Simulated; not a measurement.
# Thickness series of a ZrC/YN/Sc junction, part 5 of 6

How fast does the current through ZrC/YN/Sc fall with each added layer? The lower electrode is ZrC rock salt(111), the upper one Sc hcp(0001); the barrier is YN rock salt(111) (Y and N faces). In the first transport cell, after relaxation, the nearest pair of electrode and barrier is C–Y at 2.50 Å, at a slant, at the lower face and Sc–N at 2.20 Å, at a slant, at the upper one. All share a net of side 3.33 Å, which strains the lower electrode by +0.0 %, the upper one by +0.3 % and the barrier by -4.1 %, against typed lattice constants near PBE's. The first steps treat the bulk electrodes alone.

PBE DFT, plane waves, PAW files (the session's first sound run).

So far, transmission at the Fermi level (a spin, zone mean): step 5 (transmission over a wide range of energy) 0.0110; step 6 (conductance, atomic planes in the barrier 4, gap between the electrodes 7.15 Å) 0.0358; step 7 (conductance, 32 atoms) 0.0391.

### 8. Conductance, atomic planes in the barrier 8, gap between the electrodes 12.86 Å

Level of this step: PBE DFT, plane waves, PAW files; ballistic transmission by layer matching between semi-infinite leads.

System of this step: ZrC/YN/Sc. The cell holds 34 atoms: 8 C, 7 Zr, 4 Y, 4 N and 11 Sc. Its edges and angles: a = 3.330 Å, b = 3.330 Å, c = 71.954 Å, α = 90.0°, β = 90.0°, γ = 120.0°. Regions: left electrode, 15 atoms (8 C and 7 Zr); barrier, 8 atoms (4 Y and 4 N); right electrode, 11 atoms (11 Sc). Vacuum lies along c.

Barrier layers are added or taken out in the middle, and the relaxed faces stay.

Input file input.yaml:

```yaml
crystal:
  lattice:
    - [3.33, 0.0, 0.0]
    - [-1.665, 2.8838645946, 0.0]
    - [0.0, 0.0, 71.9536120896]
  atoms:
    - { symbol: C, position: [0.66666667, 0.33333333, 0.0972849006] }
    - { symbol: Zr, position: [0.0, 0.0, 0.116176485] }
    - { symbol: C, position: [0.33333333, 0.66666667, 0.1350680694] }
    - { symbol: Zr, position: [0.66666667, 0.33333333, 0.1539596538] }
    - { symbol: C, position: [0.0, 0.0, 0.1728512382] }
    - { symbol: Zr, position: [0.33333333, 0.66666667, 0.1917428225] }
    - { symbol: C, position: [0.66666667, 0.33333333, 0.2106344069] }
    - { symbol: Zr, position: [0.0, 0.0, 0.2295259913] }
    - { symbol: C, position: [0.33333333, 0.66666667, 0.2484175757] }
    - { symbol: Zr, position: [0.66666667, 0.33333333, 0.2673091601] }
    - { symbol: C, position: [0.0, 0.0, 0.2862007445] }
    - { symbol: Zr, position: [0.33333333, 0.66666667, 0.3050923289] }
    - { symbol: C, position: [0.66666667, 0.33333333, 0.3239839133] }
    - { symbol: Zr, position: [0.0, 0.0, 0.3428754976] }
    - { symbol: C, position: [0.33333333, 0.66666667, 0.3595919255] }
    - { symbol: "Y", position: [0.66666667, 0.33333333, 0.3818021552] }
    - { symbol: "N", position: [0.0, 0.0, 0.4021768092] }
    - { symbol: "Y", position: [0.33333333, 0.66666667, 0.4213990329] }
    - { symbol: "N", position: [0.66666667, 0.33333333, 0.4426623315] }
    - { symbol: "Y", position: [0.0, 0.0, 0.4610881101] }
    - { symbol: "N", position: [0.33333333, 0.66666667, 0.4823514088] }
    - { symbol: "Y", position: [0.66666667, 0.33333333, 0.5007771874] }
    - { symbol: "N", position: [0.0, 0.0, 0.5235033429] }
    - { symbol: Sc, position: [0.33333333, 0.66666667, 0.5383233687] }
    - { symbol: Sc, position: [0.66666667, 0.33333333, 0.5791293949] }
    - { symbol: Sc, position: [0.33333333, 0.66666667, 0.6150833621] }
    - { symbol: Sc, position: [0.66666667, 0.33333333, 0.6510373293] }
    - { symbol: Sc, position: [0.33333333, 0.66666667, 0.6869912964] }
    - { symbol: Sc, position: [0.66666667, 0.33333333, 0.7229452636] }
    - { symbol: Sc, position: [0.33333333, 0.66666667, 0.7588992307] }
    - { symbol: Sc, position: [0.66666667, 0.33333333, 0.7948531979] }
    - { symbol: Sc, position: [0.33333333, 0.66666667, 0.8308071651] }
    - { symbol: Sc, position: [0.66666667, 0.33333333, 0.8667611322] }
    - { symbol: Sc, position: [0.33333333, 0.66666667, 0.9027150994] }
kpoints:
  mp_grid: { grid: [12, 12, 1] }
scf:
  occupations: { method: fermi_dirac, width: 0.1 }
  max_iter: 150
hamiltonian:
  xc: pbe
output:
  transmission:
    kmesh: [30, 30]
    e_range: [-0.26, 0.27]
    de: 0.0375
    leads: [[6, 8], [28, 30]]
```

Run with:

```sh
> dft run input.yaml --threads 4 --pin off --max-ram 10240MiB --backend cpu --events-out ev --progress --plain --runs-dir out
```

Numbers of over 12 decimals in the logs are rounded to 6 here.

The program printed:

```text
[...]
Crystal: 34 atoms, lattice volume = 690.990 Å³
Basis set: ecut = 420 eV, 13717 PW (Γ)
Bands: 185, of which v1, the nominal top of the filled ones, is band 151 counted from 1 (150 counted from 0)
Symmetry: 6 space group operations
[...]
k-points: 19 of 144 (time reversal used)
[...]
channels       : 3.000000e-1 a spin
[...]
slowest decay  : 0.0213 /Å at (0.4667, 0.0333)
[...]
filled         : 3.5 meV under the level at which it is neutral
    channels       : 1.406667e0 a spin
[...]
slowest decay  : 0.0090 /Å at (0.1333, 0.1000)
  junction   : crystal 0 to crystal 1, 16.37 to 48.84 Å
    transmission   : 4.348671e-2 a spin
[...]
resistance     : 2.6615e-2 Ω µm² beyond half of each lead's own
[key lines of the parts left out:]
SCF converged after 16 iterations
Free energy (F): -71739.665567 eV
Fermi energy:    8.935937 eV
```

Run time: 5.1 min. Hardware: 4 threads of Arm Neoverse V2, shared host; peak memory 3.7 GiB; 18 min of CPU time.

G = 3.4e13 S/m² (1/G = 0.0291 Ω µm²), 1.1 times the step before of this kind, a change inside the error estimates. The largest error estimate is 172 %, from the leads' potential steps. In the worse lead the potential repeats within 57 meV, which the program flags as too much for a lead, so G carries that doubt.

### 9. Conductance on a fine mesh, atomic planes in the barrier 10, gap between the electrodes 15.72 Å

System of this step: ZrC/YN/Sc. The cell holds 36 atoms: 8 C, 7 Zr, 5 Y, 5 N and 11 Sc. Cell: a = 3.330 Å, b = 3.330 Å, c = 74.809 Å, α = 90.0°, β = 90.0°, γ = 120.0°. Regions: left electrode, 15 atoms (8 C and 7 Zr); barrier, 10 atoms (5 Y and 5 N); right electrode, 11 atoms (11 Sc). Vacuum lies along c.

Barrier layers are added or taken out in the middle, and the relaxed faces stay.

Input file input.yaml:

```yaml
crystal:
  lattice:
    - [3.33, 0.0, 0.0]
    - [-1.665, 2.8838645946, 0.0]
    - [0.0, 0.0, 74.8093845609]
  atoms:
    - { symbol: C, position: [0.66666667, 0.33333333, 0.0935711481] }
    - { symbol: Zr, position: [0.0, 0.0, 0.1117415654] }
    - { symbol: C, position: [0.33333333, 0.66666667, 0.1299119827] }
    - { symbol: Zr, position: [0.66666667, 0.33333333, 0.1480823999] }
    - { symbol: C, position: [0.0, 0.0, 0.1662528172] }
    - { symbol: Zr, position: [0.33333333, 0.66666667, 0.1844232345] }
    - { symbol: C, position: [0.66666667, 0.33333333, 0.2025936518] }
    - { symbol: Zr, position: [0.0, 0.0, 0.2207640691] }
    - { symbol: C, position: [0.33333333, 0.66666667, 0.2389344864] }
    - { symbol: Zr, position: [0.66666667, 0.33333333, 0.2571049037] }
    - { symbol: C, position: [0.0, 0.0, 0.275275321] }
    - { symbol: Zr, position: [0.33333333, 0.66666667, 0.2934457383] }
    - { symbol: C, position: [0.66666667, 0.33333333, 0.3116161556] }
    - { symbol: Zr, position: [0.0, 0.0, 0.3297865729] }
    - { symbol: C, position: [0.33333333, 0.66666667, 0.345864868] }
    - { symbol: "Y", position: [0.66666667, 0.33333333, 0.3672272447] }
    - { symbol: "N", position: [0.0, 0.0, 0.3868241169] }
    - { symbol: "Y", position: [0.33333333, 0.66666667, 0.4053125517] }
    - { symbol: "N", position: [0.66666667, 0.33333333, 0.4257641455] }
    - { symbol: "Y", position: [0.0, 0.0, 0.4434865386] }
    - { symbol: "N", position: [0.33333333, 0.66666667, 0.4639381324] }
    - { symbol: "Y", position: [0.66666667, 0.33333333, 0.4816605256] }
    - { symbol: "N", position: [0.0, 0.0, 0.5021121194] }
    - { symbol: "Y", position: [0.33333333, 0.66666667, 0.5198345126] }
    - { symbol: "N", position: [0.66666667, 0.33333333, 0.5416931201] }
    - { symbol: Sc, position: [0.0, 0.0, 0.5559474064] }
    - { symbol: Sc, position: [0.33333333, 0.66666667, 0.5951957039] }
    - { symbol: Sc, position: [0.0, 0.0, 0.6297771648] }
    - { symbol: Sc, position: [0.33333333, 0.66666667, 0.6643586257] }
    - { symbol: Sc, position: [0.0, 0.0, 0.6989400866] }
    - { symbol: Sc, position: [0.33333333, 0.66666667, 0.7335215475] }
    - { symbol: Sc, position: [0.0, 0.0, 0.7681030084] }
    - { symbol: Sc, position: [0.33333333, 0.66666667, 0.8026844693] }
    - { symbol: Sc, position: [0.0, 0.0, 0.8372659301] }
    - { symbol: Sc, position: [0.33333333, 0.66666667, 0.871847391] }
    - { symbol: Sc, position: [0.0, 0.0, 0.9064288519] }
kpoints:
  mp_grid: { grid: [12, 12, 1] }
scf:
  occupations: { method: fermi_dirac, width: 0.1 }
  max_iter: 150
hamiltonian:
  xc: pbe
output:
  transmission:
    kmesh: [30, 30]
    e_range: [-0.26, 0.27]
    de: 0.0375
    leads: [[6, 8], [30, 32]]
```

The program printed:

```text
[...]
Crystal: 36 atoms, lattice volume = 718.415 Å³
Basis set: ecut = 420 eV, 14219 PW (Γ)
Bands: 195, of which v1, the nominal top of the filled ones, is band 159 counted from 1 (158 counted from 0)
Symmetry: 6 space group operations
[...]
k-points: 19 of 144 (time reversal used)
[...]
channels       : 3.000000e-1 a spin
[...]
slowest decay  : 0.0212 /Å at (0.4667, 0.0333)
[...]
filled         : 3.5 meV under the level at which it is neutral
    channels       : 1.406667e0 a spin
[...]
slowest decay  : 0.0089 /Å at (0.1333, 0.1000)
  junction   : crystal 0 to crystal 1, 16.37 to 51.69 Å
    transmission   : 3.504829e-2 a spin
[...]
resistance     : 3.2542e-2 Ω µm² beyond half of each lead's own
[key lines of the parts left out:]
SCF converged after 17 iterations
Free energy (F): -75975.611811 eV
Fermi energy:    9.101886 eV
```

Wall time 5.5 min (4 threads); peak memory 4 GiB.

One spin. The transmission, zone mean by energy, zero at the Fermi level:

| energy (eV) | transmission, zone mean |
| --- | --- |
| -0.260 | 0.00384 |
| -0.223 | 0.00466 |
| -0.185 | 0.00490 |
| -0.147 | 0.00450 |
| -0.110 | 0.00733 |
| -0.072 | 0.0158 |
| -0.035 | 0.0242 |
| 0.003 | 0.0350 |
| 0.040 | 0.0526 |
| 0.077 | 0.0594 |
| 0.115 | 0.0563 |
| 0.152 | 0.0497 |
| 0.190 | 0.0493 |
| 0.228 | 0.0374 |
| 0.265 | 0.0295 |

G = 2.9e13 S/m² (1/G = 0.0350 Ω µm²), 0.83 times the step before of this kind, a change inside the error estimates. The largest error estimate is 167 %, from the leads' potential steps. In the worse lead the potential repeats within 57 meV, which the program flags as too much for a lead, so G carries that doubt.

### 10. The series together

Times are for 4 threads of Arm Neoverse V2, shared host. Results by setting:

```csv
no.,gap between the electrodes (Å),junction conductance (S/m²),resistance-area product beyond the leads (Ω um²),time,memory (GiB)
1,7.15,2.99e13,0.03095,4.3 min,3.1
2,10,3.13e13,0.02951,4.8 min,3.5
3,12.86,3.44e13,0.02661,5.1 min,3.7
4,15.72,2.86e13,0.03254,5.5 min,4.0
```

The runs together. The transmission, zone mean by energy, zero at the Fermi level:

```
energy (eV)     7.15       10    12.86    15.72
     -0.260  0.00321  0.00376  0.00437  0.00384
     -0.223  0.00335  0.00384  0.00476  0.00466
     -0.185  0.00284  0.00338  0.00421  0.00490
     -0.147  0.00386  0.00287  0.00340  0.00450
     -0.110  0.00573  0.00402  0.00488  0.00733
     -0.072  0.00971  0.00802   0.0103   0.0158
     -0.035   0.0165   0.0151   0.0193   0.0242
      0.003   0.0358   0.0391   0.0435   0.0350
      0.040   0.0658   0.0688   0.0720   0.0526
      0.077   0.0746   0.0813   0.0797   0.0594
      0.115   0.0764   0.0733   0.0723   0.0563
      0.152   0.0542   0.0539   0.0587   0.0497
      0.190   0.0602   0.0549   0.0541   0.0493
      0.228   0.0534   0.0495   0.0432   0.0374
      0.265   0.0543   0.0500   0.0435   0.0295
```

### 11. Decay with thickness

This step: Fit of the logarithm of the conductance against the barrier's thickness, from PBE DFT, plane waves, PAW files.

No new run: the logarithm is fitted against the thickness.

This step gave:

```
decay constant of the conductance : 0 Å⁻¹
r.m.s. misfit of ln G             : 0.07
```

From the end points alone, β = ln(2.99e+13 / 2.86e+13) / 8.57 Å = 0.05 / 8.57 Å = 0.01 Å⁻¹. One end point carries an error estimate of 167 %; a factor of 2.7 on it would move β by 0.11 Å⁻¹.

### 12. The same cell, other settings, 32 atoms

This step: PBE DFT, plane waves, PAW files; ballistic transmission by layer matching between semi-infinite leads; changed: output.transmission.kpoints = [[0, 0]], output.transmission.kmesh = [4, 4].

System of this step: ZrC/YN/Sc. The cell holds 32 atoms: 8 C, 7 Zr, 3 Y, 3 N and 11 Sc. Its edges and angles: a = 3.330 Å, b = 3.330 Å, c = 69.098 Å, α = 90.0°, β = 90.0°, γ = 120.0°. Regions: left electrode, 15 atoms (8 C and 7 Zr); barrier, 6 atoms (3 Y and 3 N); right electrode, 11 atoms (11 Sc). Vacuum lies along c.

This run repeats an earlier one, its twin (the spectrum run, 6 atomic planes between the electrodes), with two settings changed (output.transmission.kmesh, output.transmission.kpoints; files written aside). The setting was drawn as a possible misstep, on purpose. Where the input is shown as a difference, that is against the step before, not the twin.

Input file input.yaml:

```yaml
crystal:
  lattice:
    - [3.33, 0.0, 0.0]
    - [-1.665, 2.8838645946, 0.0]
    - [0.0, 0.0, 69.0978396183]
  atoms:
    - { symbol: C, position: [0.66666667, 0.33333333, 0.1013056275] }
    - { symbol: Zr, position: [0.0, 0.0, 0.1209779898] }
    - { symbol: C, position: [0.33333333, 0.66666667, 0.1406503521] }
    - { symbol: Zr, position: [0.66666667, 0.33333333, 0.1603227144] }
    - { symbol: C, position: [0.0, 0.0, 0.1799950767] }
    - { symbol: Zr, position: [0.33333333, 0.66666667, 0.199667439] }
    - { symbol: C, position: [0.66666667, 0.33333333, 0.2193398013] }
    - { symbol: Zr, position: [0.0, 0.0, 0.2390121635] }
    - { symbol: C, position: [0.33333333, 0.66666667, 0.2586845258] }
    - { symbol: Zr, position: [0.66666667, 0.33333333, 0.2783568881] }
    - { symbol: C, position: [0.0, 0.0, 0.2980292504] }
    - { symbol: Zr, position: [0.33333333, 0.66666667, 0.3177016127] }
    - { symbol: C, position: [0.66666667, 0.33333333, 0.337373975] }
    - { symbol: Zr, position: [0.0, 0.0, 0.3570463373] }
    - { symbol: C, position: [0.33333333, 0.66666667, 0.3744536451] }
    - { symbol: "Y", position: [0.66666667, 0.33333333, 0.3975818104] }
    - { symbol: "N", position: [0.0, 0.0, 0.4187985366] }
    - { symbol: "Y", position: [0.33333333, 0.66666667, 0.4388152034] }
    - { symbol: "N", position: [0.66666667, 0.33333333, 0.4609573015] }
    - { symbol: "Y", position: [0.0, 0.0, 0.4801446065] }
    - { symbol: "N", position: [0.33333333, 0.66666667, 0.5038100205] }
    - { symbol: Sc, position: [0.66666667, 0.33333333, 0.5192425491] }
    - { symbol: Sc, position: [0.0, 0.0, 0.561735064] }
    - { symbol: Sc, position: [0.66666667, 0.33333333, 0.5991749872] }
    - { symbol: Sc, position: [0.0, 0.0, 0.6366149103] }
    - { symbol: Sc, position: [0.66666667, 0.33333333, 0.6740548335] }
    - { symbol: Sc, position: [0.0, 0.0, 0.7114947567] }
    - { symbol: Sc, position: [0.66666667, 0.33333333, 0.7489346798] }
    - { symbol: Sc, position: [0.0, 0.0, 0.786374603] }
    - { symbol: Sc, position: [0.66666667, 0.33333333, 0.8238145262] }
    - { symbol: Sc, position: [0.0, 0.0, 0.8612544494] }
    - { symbol: Sc, position: [0.66666667, 0.33333333, 0.8986943725] }
kpoints:
  mp_grid: { grid: [12, 12, 1] }
scf:
  occupations: { method: fermi_dirac, width: 0.1 }
  max_iter: 150
hamiltonian:
  xc: pbe
output:
  transmission:
    kmesh: [4, 4]
    e_range: [-3, 3]
    de: 0.1
    leads: [[6, 8], [26, 28]]
    kpoints: [[0, 0]]
  dos: { projected: true, e_range: [-6, 5], de: 0.05 }
  write_potential: true
  write_density: true
  volumetric_format: npy
```

The program printed:

```text
Error: inconsistent input (output.transmission.kmesh, output.transmission.kpoints): both name the wavevectors across the current: give one
```

It took 0.07 s on 4 threads; peak memory 0.086 GiB.

The input was rejected at the start.

The program's message: “Error: inconsistent input (output.transmission.kmesh, output.transmission.kpoints): both name the wavevectors across the current: give one”

The change that led to it: output.transmission.kpoints = [[0, 0]] and output.transmission.kmesh = [4, 4].

(Part 5 of 6 ends here.)

[Logs are printed without paths, hosts, clocks, repeated set-up lines and the standing remarks that a program may print on its own settings, such as how far it seeks lower states.]

[Hosts, paths, dates, database ids (printed as entryN), source tags and the programs' standing remarks are cut or masked in the printed files.]
